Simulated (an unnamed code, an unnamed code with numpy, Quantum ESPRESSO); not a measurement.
# SnCl2 (invented, CdI2 type): Seebeck coefficient, 900 K against p-type doping, fitted and tested on a withheld row

System: SnCl2 (invented, CdI2 type), 1 Sn and 2 Cl in the cell, space group P-3m1. Cell as run: a = 4.172, b = 4.172, c = 6.155 Å, angles 90.0, 90.0, 120.0°, 3 atoms.

Method: DFT PBEsol, scalar-relativistic, plane waves, PseudoDojo norm-conserving pseudopotentials (Quantum ESPRESSO 7.5 and the unnamed code). Semilocal functionals usually give gaps that are too small, and light masses that are too light along with them. Spin–orbit coupling is left out, which can shift and split bands of the heavier elements. The structure was built on a prototype and is not known to exist; its stability against other structures was not tested.

Boltzmann transport in rigid bands with a constant relaxation time, without phonon drag. Mean of the diagonal.

The table, with one value held back:

```csv
p-type doping (cm⁻³),"Seebeck coefficient, 900 K (μV/K)"
1.000e17,976.5
1.000e18,778.2
3.000e18,683.6
1.000e19,580.0
3.000e19,?
1.000e20,383.6
3.000e20,293.1
1.000e21,201.3
```

**Question.** Choose a law, fit it, and give the withheld Seebeck coefficient, 900 K (p-type doping = 3.000e19 cm⁻³).

**Law.** For a non-degenerate semiconductor the Seebeck coefficient moves by (k/e) ln 10 = 198 μV/K for each decade of carriers, a straight line in log10 n. Only rows with |S| over 200 μV/K (a picked bound, near the onset of degeneracy) and past any maximum of |S| are used. In symbols, S = c0 + c1 log10 n, with Seebeck coefficient, 900 K in μV/K.

**Fit.** Least squares on 7 rows: the means are 19.1363 for log10 n and 556.614 for the value; the sums about the means are Sxx = 12.325 and Sxy = -2400.62. So c1 = Sxy/Sxx = -194.776 and c0 = 556.614 − c1 × 19.1363 = 4283.91.

```csv
p-type doping (cm⁻³),log10 n,computed,fit,computed − fit
1.000e17,17,976.5,972.72,3.78
1.000e18,18,778.2,777.94,0.26
3.000e18,18.477,683.6,685.03,-1.43
1.000e19,19,580.0,583.17,-3.17
1.000e20,20,383.6,388.39,-4.79
3.000e20,20.477,293.1,295.48,-2.38
1.000e21,21,201.3,193.61,7.69
```

The slope is -195 μV/K a decade, 98 % of the non-degenerate 198.

**Prediction.** At p-type doping = 3.000e19 cm⁻³, log10 n = 19.477, so the law predicts 490.26 μV/K. The computed value is 485.8 μV/K, 4.46 below the prediction (0.9 % of it). The row lies between fitted rows, so this is an interpolation. The miss is about equal to the rms residual of the fit, 4.04.

Measured cost of this study's runs, whether or not they are used above (unnamed code, PBEsol, SnCl2, 3 atoms, cutoff 979.6 eV), all on 4 threads of Arm Neoverse V1, shared host:

| run | k-mesh | dense mesh | wall time |
| --- | --- | --- | --- |
| SCF | 6×6×4 | – | 2.5 s |
| relaxation of atoms | 9×9×4 | – | 11 s |
| SCF, dense-mesh levels and bands, from a saved state | 9×9×4 | 18×18×10 | 27 s |
| SCF and states at listed k-points, from a saved state | 9×9×4 | – | 10 s |

[Launcher and loader lines and one remark on files are left out of these logs.]

[Logs are printed without paths, hosts, clocks, repeated set-up lines and the standing remarks that a program may print on its own settings, such as how far it seeks lower states.]

[Hosts, paths, dates, database ids (printed as entryN), source tags and the programs' standing remarks are cut or masked in the printed files.]
